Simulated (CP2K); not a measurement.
**Near-edge X-ray absorption of oxetane by TDDFT**

Where do the core excitations of oxetane lie (O K edge), and which settings decide that?

Main program and level: CP2K 2026.2; linear-response TDDFT with core-valence separation, all-electron GAPW.

## Step 1: Starting point

Bond lengths: C1–C2 1.524 Å, C2–O3 1.446 Å, C1–C4 1.524 Å, O3–C4 1.446 Å, C1–H5 1.093 Å, C1–H6 1.093 Å, C2–H7 1.094 Å, C2–H8 1.093 Å, C4–H9 1.094 Å, C4–H10 1.094 Å. Angles: C1–C2–O3 91.9°, C1–C2–H7 115.4°, C1–C2–H8 115.3°, O3–C2–H7 111.4°, O3–C2–H8 111.6°, H7–C2–H8 110.0°, C2–C1–C4 85.1°, C2–C1–H5 114.8°, C2–C1–H6 115.0°, C4–C1–H5 114.8°, C4–C1–H6 115.0°, H5–C1–H6 110.2°, C2–O3–C4 91.0°, C1–C4–O3 91.9°.

## Step 2: Geometry

The start structure is a rough guess, built from the bonding pattern.

Contents of run.inp:

```
&GLOBAL
  PROJECT mol
  RUN_TYPE GEO_OPT
  PRINT_LEVEL LOW
  PREFERRED_DIAG_LIBRARY SCALAPACK
&END GLOBAL
&MOTION
  &GEO_OPT
    OPTIMIZER BFGS
    MAX_ITER 60
    MAX_FORCE 6.0E-4
    MAX_DR 6.0E-3
    RMS_DR 3.0E-3
  &END GEO_OPT
&END MOTION
&FORCE_EVAL
  &DFT
    BASIS_SET_FILE_NAME BASIS_MOLOPT_UZH
    POTENTIAL_FILE_NAME POTENTIAL_UZH
    CHARGE 0
    &MGRID
      CUTOFF 320
      REL_CUTOFF 40
    &END MGRID
    &SCF
      EPS_SCF 1.0E-6
      MAX_SCF 60
    &END SCF
    &XC
      &XC_FUNCTIONAL PBE
      &END XC_FUNCTIONAL
    &END XC
  &END DFT
  &SUBSYS
    &CELL
      ABC 11 11 11
      PERIODIC XYZ
    &END CELL
    &TOPOLOGY
      &CENTER_COORDINATES
      &END CENTER_COORDINATES
    &END TOPOLOGY
    &COORD
      C    -0.083100    0.624700   -0.472100
      C     1.060300   -0.199200    0.109200
      O     0.144200   -1.028200    0.859800
      C    -0.989400   -0.331500    0.294800
      H    -0.119300    1.662600   -0.131900
      H    -0.178700    0.580500   -1.559600
      H     1.629600   -0.787900   -0.615600
      H     1.742300    0.345700    0.767700
      H    -1.606600    0.129600    1.070900
      H    -1.599500   -0.996300   -0.323300
    &END COORD
    &KIND C
      BASIS_SET TZV2P-MOLOPT-PBE-GTH-q4
      POTENTIAL GTH-PBE-q4
    &END KIND
    &KIND O
      BASIS_SET TZV2P-MOLOPT-PBE-GTH-q6
      POTENTIAL GTH-PBE-q6
    &END KIND
    &KIND H
      BASIS_SET TZV2P-MOLOPT-PBE-GTH-q1
      POTENTIAL GTH-PBE-q1
    &END KIND
  &END SUBSYS
&END FORCE_EVAL
```

Started as:

```bash
> OMP_NUM_THREADS=2 cp2k.psmp -i run.inp -o run.out
```

Numbers of over 12 decimals in the logs are rounded to 6 here.

The log of the run:

```text
 [... set-up and first SCF ...]
    13 DIIS/Diag.  0.19E-05    0.7     0.00000064       -36.6107151302 -7.67E-13
  *** SCF run converged in    13 steps ***
  Electronic density on regular grids:        -23.9999999633        0.0000000367
  Core density on regular grids:               23.9999999985       -0.0000000015
  Total charge density on r-space grids:        0.0000000352
  Total charge density g-space grids:           0.0000000352
  Overlap energy of the core charge distribution:               1.7863e-06
[...]
Total charge density on r-space grids:        0.0000000891
  Total charge density g-space grids:           0.0000000891
  Overlap energy of the core charge distribution:               1.52098e-06
  Self energy of the core charge distribution:                -89.974636
  Core Hamiltonian energy:                                     27.358275
  Hartree energy:                                              36.888605
  Exchange-correlation energy:                                -10.884273
  Total energy:                                               -36.612028
 ENERGY| Total FORCE_EVAL ( QS ) energy [hartree]            -36.612028
```

It took 57 s on 2 threads of Arm Neoverse V2, shared host; peak memory 0.76 GiB.

The optimisation converged. Bond lengths (Å): C1–C2 1.542, C1–C4 1.541, C2–O3 1.465, O3–C4 1.467, C–H 1.095 to 1.101.

## Step 3: O K edge, PBEh(45%), aug-cc-pVDZ

One atom of each bonding pattern is excited: O3 (bonded to 2 C).

Contents of run.inp:

```
&GLOBAL
  PROJECT mol
  RUN_TYPE ENERGY
  PRINT_LEVEL LOW
  PREFERRED_DIAG_LIBRARY SCALAPACK
&END GLOBAL
&FORCE_EVAL
  &DFT
    BASIS_SET_FILE_NAME EMSL_BASIS_SETS
    POTENTIAL_FILE_NAME POTENTIAL
    AUTO_BASIS RI_XAS MEDIUM
    CHARGE 0
    &MGRID
      CUTOFF 300
      REL_CUTOFF 50
      NGRIDS 5
    &END MGRID
    &QS
      METHOD GAPW
    &END QS
    &POISSON
      PERIODIC NONE
      PSOLVER WAVELET
    &END POISSON
    &SCF
      SCF_GUESS ATOMIC
      EPS_SCF 1.0E-07
      MAX_SCF 60
    &END SCF
    &XC
      &XC_FUNCTIONAL
        &HYB_GGA_XC_PBEH
          _BETA 0.45
        &END HYB_GGA_XC_PBEH
      &END XC_FUNCTIONAL
      &HF
        FRACTION 0.45
        &MEMORY
          MAX_MEMORY 3600
        &END MEMORY
      &END HF
    &END XC
    &XAS_TDP
      &DONOR_STATES
        DEFINE_EXCITED BY_INDEX
        ATOM_LIST 3
        STATE_TYPES 1s
        N_SEARCH 4
        LOCALIZE
      &END DONOR_STATES
      TAMM_DANCOFF T
      N_EXCITED 30
      GRID O 150 200
      &KERNEL
        RI_REGION 3
        &XC_FUNCTIONAL
          &HYB_GGA_XC_PBEH
            _BETA 0.45
          &END HYB_GGA_XC_PBEH
        &END XC_FUNCTIONAL
        &EXACT_EXCHANGE
          FRACTION 0.45
        &END EXACT_EXCHANGE
      &END KERNEL
    &END XAS_TDP
    &LOCALIZE
    &END LOCALIZE
  &END DFT
  &SUBSYS
    &CELL
      ABC 12 12 12
      PERIODIC NONE
    &END CELL
    &TOPOLOGY
      &CENTER_COORDINATES
      &END CENTER_COORDINATES
    &END TOPOLOGY
    &COORD
      C    -0.086337    0.631730   -0.479383
      C     1.074876   -0.196367    0.106225
      O     0.151147   -1.050489    0.856393
      C    -1.001513   -0.334147    0.298728
      H    -0.125849    1.674077   -0.144981
      H    -0.186497    0.601572   -1.569687
      H     1.659760   -0.780314   -0.621726
      H     1.762419    0.340014    0.778193
      H    -1.619859    0.113618    1.092030
      H    -1.628147   -0.999694   -0.315794
    &END COORD
    &KIND C
      BASIS_SET aug-cc-pVDZ
      POTENTIAL ALL
    &END KIND
    &KIND O
      BASIS_SET aug-cc-pVDZ
      POTENTIAL ALL
    &END KIND
    &KIND H
      BASIS_SET aug-cc-pVDZ
      POTENTIAL ALL
    &END KIND
  &END SUBSYS
&END FORCE_EVAL
```

The log of the run:

```text
[banner, memory and clock lines left out]
 [... set-up lines ...]
 [... banner ...]
 TOTAL NUMBERS AND MAXIMUM NUMBERS
  Total number of            - Atomic kinds:                                   3
                             - Atoms:                                         10
                             - Shell sets:                                    62
                             - Shells:                                        66
                             - Primitive Cartesian functions:                110
                             - Cartesian basis functions:                    154
                             - Spherical basis functions:                    146
  Maximum angular momentum of the orbital basis functions:                     2
 SCF PARAMETERS         Density guess:                                    ATOMIC
                        max_scf:                                              60
                        max_scf_history:                                       0
                        max_diis:                                              4
                        eps_scf:                                        1.00E-07
                        eps_scf_history:                                0.00E+00
                        eps_diis:                                       1.00E-01
                        eps_eigval:                                     1.00E-05
                        level_shift [a.u.]:                             0.000000
                        Mixing method:                           DIRECT_P_MIXING
                        No outer SCF
 Extrapolation method: initial_guess
 Number of electrons:                                                         32
 Number of occupied orbitals:                                                 16
 Number of molecular orbitals:                                                16
 Number of orbital functions:                                                146
 Number of independent orbital functions:                                    146
 SCF WAVEFUNCTION OPTIMIZATION
  Step     Update method      Time    Convergence         Total energy    Change
     1 P_Mix/Diag. 0.40E+00    6.6     0.37401478      -193.9161901587 -1.94E+02
     2 P_Mix/Diag. 0.40E+00    1.7     0.23527182      -193.3589509857  5.57E-01
     3 P_Mix/Diag. 0.40E+00    1.7     0.15224749      -193.1252204878  2.34E-01
     4 P_Mix/Diag. 0.40E+00    1.7     0.09731284      -193.0230453712  1.02E-01
     5 DIIS/Diag.  0.62E-02    1.7     0.06836697      -192.9758255525  4.72E-02
     6 DIIS/Diag.  0.30E-02    1.7     0.00756376      -192.9256577454  5.02E-02
     7 DIIS/Diag.  0.12E-01    1.7     0.01033132      -192.9254770299  1.81E-04
     8 DIIS/Diag.  0.23E-03    1.7     0.00022461      -192.9256698061 -1.93E-04
     9 DIIS/Diag.  0.17E-03    1.7     0.00017997      -192.9256698403 -3.42E-08
    10 DIIS/Diag.  0.16E-04    1.7     0.00000877      -192.9256699086 -6.84E-08
    11 DIIS/Diag.  0.50E-05    1.7     0.00000305      -192.9256699090 -3.30E-10
    12 DIIS/Diag.  0.35E-05    1.7     0.00000161      -192.9256699090 -3.00E-11
    13 DIIS/Diag.  0.22E-05    1.7     0.00000078      -192.9256699090 -3.78E-12
    14 DIIS/Diag.  0.19E-06    1.7     0.00000008      -192.9256699090 -1.96E-12
  *** SCF run converged in    14 steps ***
  Electronic density on regular grids:        -24.5251304681        7.4748695319
  Core density on regular grids:               32.0000000000       -0.0000000000
  Hard and soft densities (Lebedev):         -156.1498523157     -148.6749825525
  Total Rho_soft + Rho1_hard - Rho1_soft      -32.0000002313
  Total charge density (r-space):              -0.0000002313
  Total Rho_soft + Rho0_soft (g-space):        -0.0000002905
  Overlap energy of the core charge distribution:               4.24453e-06
  Self energy of the core charge distribution:               -168.711204
  Core Hamiltonian energy:                                    -25.548082
  Hartree energy:                                              60.214197
  Exchange-correlation energy:                                 -6.624033
  Hartree-Fock Exchange energy:                               -11.646977
  GAPW| Exc from hard and soft atomic rho1:                    -8.613809
  GAPW| local Eh = 1 center integrals:                        -31.995766
  Total energy:                                              -192.925670
  !===========================================================================!
  !                              XAS TDP                                      !
  !    Starting TDDFPT driven X-rays absorption spectroscopy calculations     !
  !===========================================================================!
  # Create and initialize the XAS_TDP environment
 LOCALIZE| The spread relative to a set of orbitals is computed
 LOCALIZE| Orbitals to be localized: Those with index between          1 and        4
 LOCALIZE| Spread defined by the Berry phase operator
 LOCALIZE| Optimal unitary transformation generated by Jacobi algorithm
  XAS_TDP| Reference calculation: Restricted Closed-Shell Kohn-Sham
  XAS_TDP| Tamm-Dancoff Approximation (TDA): On
  XAS_TDP| Transition Dipole Representation: VELOCITY
  XAS_TDP| EPS_PGF_XAS: 1.0E-05 (= EPS_PGF_ORB)
  XAS_TDP| EPS_FILTER: 1.0E-10
  XAS_TDP| Radial Grid(s) Info: Kind,  na,  nr
                                   O, 150, 200
  XAS_TDP| RI Region's Radius:  3.00 Ang
  XAS_TDP| XC Kernel Functional(s) used for the kernel:
 [... set-up lines ...]
  XAS_TDP| Exact Exchange Kernel: Yes
  EXACT_EXCHANGE| Scale: 0.450
  EXACT_EXCHANGE| Potential : Coulomb
  EXACT_EXCHANGE| EPS_SCREENING: 1.0E-08
  XAS_TDP| Overlap matrix occupation:  1.00
  # Localizing core orbitals for better identification
    Spread Functional     sum_in -w_i ln(|z_in|^2)    sum_in w_i(1-|z_in|^2)
                          sum_in w_i(1-|z_in|^2)/n
    Initial Spread (Berry) :                 0.3527092881        0.3522909484
                                             0.0880727371
    Localization by iterative Jacobi rotation
    Localization  for spin   1 converged in      2 iterations
    Spread Functional     sum_in -w_i ln(|z_in|^2)    sum_in w_i(1-|z_in|^2)
                          sum_in w_i(1-|z_in|^2)/n
    Total Spread (Berry) :                   0.3486178280        0.3482100387
                                             0.0870525097
  # Diagonalize localized MOs wrt the KS matrix in the subspace of each excited
    atom for better donor state identification.
  # Assign the relevant subset of the    4  lowest energy MOs to excited atoms
                    Associated    Associated        Distance to   MO spread (Ang^2)
  Spin  MO index    atom index     atom kind    MO center (Ang)   -w_i ln(|z_ij|^2)
     1         1             3             O          1.210E-04           1.497E-02
  # Integrating the xc kernel on the atomic grids ...
      Excited atom, natoms in RI_REGION:
                 3                   10
  # Computing the RI 3-center Coulomb integrals ...
  # Computing the RI 3-center Exchange integrals for batch    1(/   1) of 1 atoms of kind: O
  # Start of calculations for donor state of type 1s for atom   3 of kind O
    The following localized MO(s) have been associated with the donor state(s)
    based on the overlap with the components of a minimal STO basis:
                                             Spin   MO index     overlap(sum)
                                                1          1          0.99708
    The next best overlap for spin 1 is 0.00000 for MO with index    1
    Mulliken population analysis retricted to the associated MO(s) yields:
                                                  Spin  MO index     charge
                                                     1         1      0.997
    Calculations done:
    First singlet XAS excitation energy (eV):                530.543122
  !===========================================================================!
  !     End of TDDFPT driven X-rays absorption spectroscopy calculations      !
  !===========================================================================!
 ENERGY| Total FORCE_EVAL ( QS ) energy [hartree]           -192.925670
```

Run time: 34 s. Hardware: 2 threads; peak memory 1.4 GiB; 58 s of CPU time.

146 basis functions. The leading line of an atom is its first one with 35 % of the strongest within 2.5 eV of its lowest line over the strength cut. The first lines with a strength over 0.0015, states within 0.01 eV together:

```
              atom  energy (eV)  states  strength, one atom
O3 (bonded to 2 C)       530.54       1              0.0144
                         530.99       1              0.0358
                         532.29       1              0.0059
                         532.44       1              0.0125
                         533.64       1              0.0017
                         533.70       1              0.0080
                         534.37       1              0.0077
```

On this uncorrected scale the thresholds (GW2X ionisation energy less its shift, from the run below) lie at O3 532.9 eV; lines above them are discretised continuum.

Broadened with Gaussians of full width 0.5 eV, alike atoms added (oscillator strength per eV; rows of zeros left out):

```
E (eV)    sum
530.00  0.001
530.25  0.011
530.50  0.031
530.75  0.052
531.00  0.070
531.25  0.035
531.50  0.006
531.75  0.002
532.00  0.007
532.25  0.027
532.50  0.030
532.75  0.010
533.00  0.003
533.25  0.005
533.50  0.013
533.75  0.018
534.00  0.010
534.25  0.019
534.50  0.034
534.75  0.028
535.00  0.010
535.25  0.003
535.50  0.003
535.75  0.002
536.00  0.001
536.25  0.002
536.50  0.007
536.75  0.014
537.00  0.009
537.25  0.002
538.00  0.001
538.25  0.002
538.50  0.001
538.75  0.005
```

## Step 4: GW2X correction, O K edge

Changed: GW2X switched on. The orbitals of the earlier run with this functional and basis are copied in, so most of the SCF is skipped.

Edit run.inp of step 3 so:

```diff
@@ -25,3 +25,3 @@
     &SCF
-      SCF_GUESS ATOMIC
+      SCF_GUESS RESTART
       EPS_SCF 1.0E-07
@@ -64,2 +64,4 @@
       &END KERNEL
+      &GW2X
+      &END GW2X
     &END XAS_TDP
```

The log of the run:

```text
 [... SCF ...]
 Total energy:                                              -192.925670
 [...]
  # Start of calculations for donor state of type 1s for atom   3 of kind O
    The following localized MO(s) have been associated with the donor state(s)
    based on the overlap with the components of a minimal STO basis:
                                             Spin   MO index     overlap(sum)
                                                1          1          0.99708
    The next best overlap for spin 1 is 0.00000 for MO with index    1
    Mulliken population analysis retricted to the associated MO(s) yields:
                                                  Spin  MO index     charge
                                                     1         1      0.997
    - GW2X correction for donor MO with spin  1 and MO index    1:
                             iteration                convergence (eV)
                                     1                       17.242560
                                     2                        4.446038
                                     3                        0.108222
                                     4                        0.000054
      Final GW2X shift for this donor MO (eV):   4.714419
    Calculations done:
    First singlet XAS excitation energy (eV):                535.257545
    Ionization potentials for XPS (GW2X):                    537.576452
  !===========================================================================!
  !     End of TDDFPT driven X-rays absorption spectroscopy calculations      !
  !===========================================================================!
 ENERGY| Total FORCE_EVAL ( QS ) energy [hartree]           -191.923022
```

Wall time 14 s (2 threads); peak memory 1.4 GiB; 24 s of CPU time.

The closing ENERGY line (-191.923 Ha) differs from the SCF total energy (-192.926 Ha); it is printed after the GW2X step and isn't used here.

Against PBEh(45%) in aug-cc-pVDZ, the leading line moves by +4.72 eV, to 535.26 eV.

```
atom  GW2X shift (eV)  core ionisation energy (eV)  leading line (eV)  term value (eV)
  O3             4.71                       537.58             535.26             2.32
```

(Continued in part 2 of 2.)

[Banner, clock and machine lines of the logs are left out without a mark of their own.]

[Logs are printed without paths, hosts, clocks, repeated set-up lines and the standing remarks that a program may print on its own settings, such as how far it seeks lower states.]

[Hosts, paths, dates, database ids (printed as entryN), source tags and the programs' standing remarks are cut or masked in the printed files.]
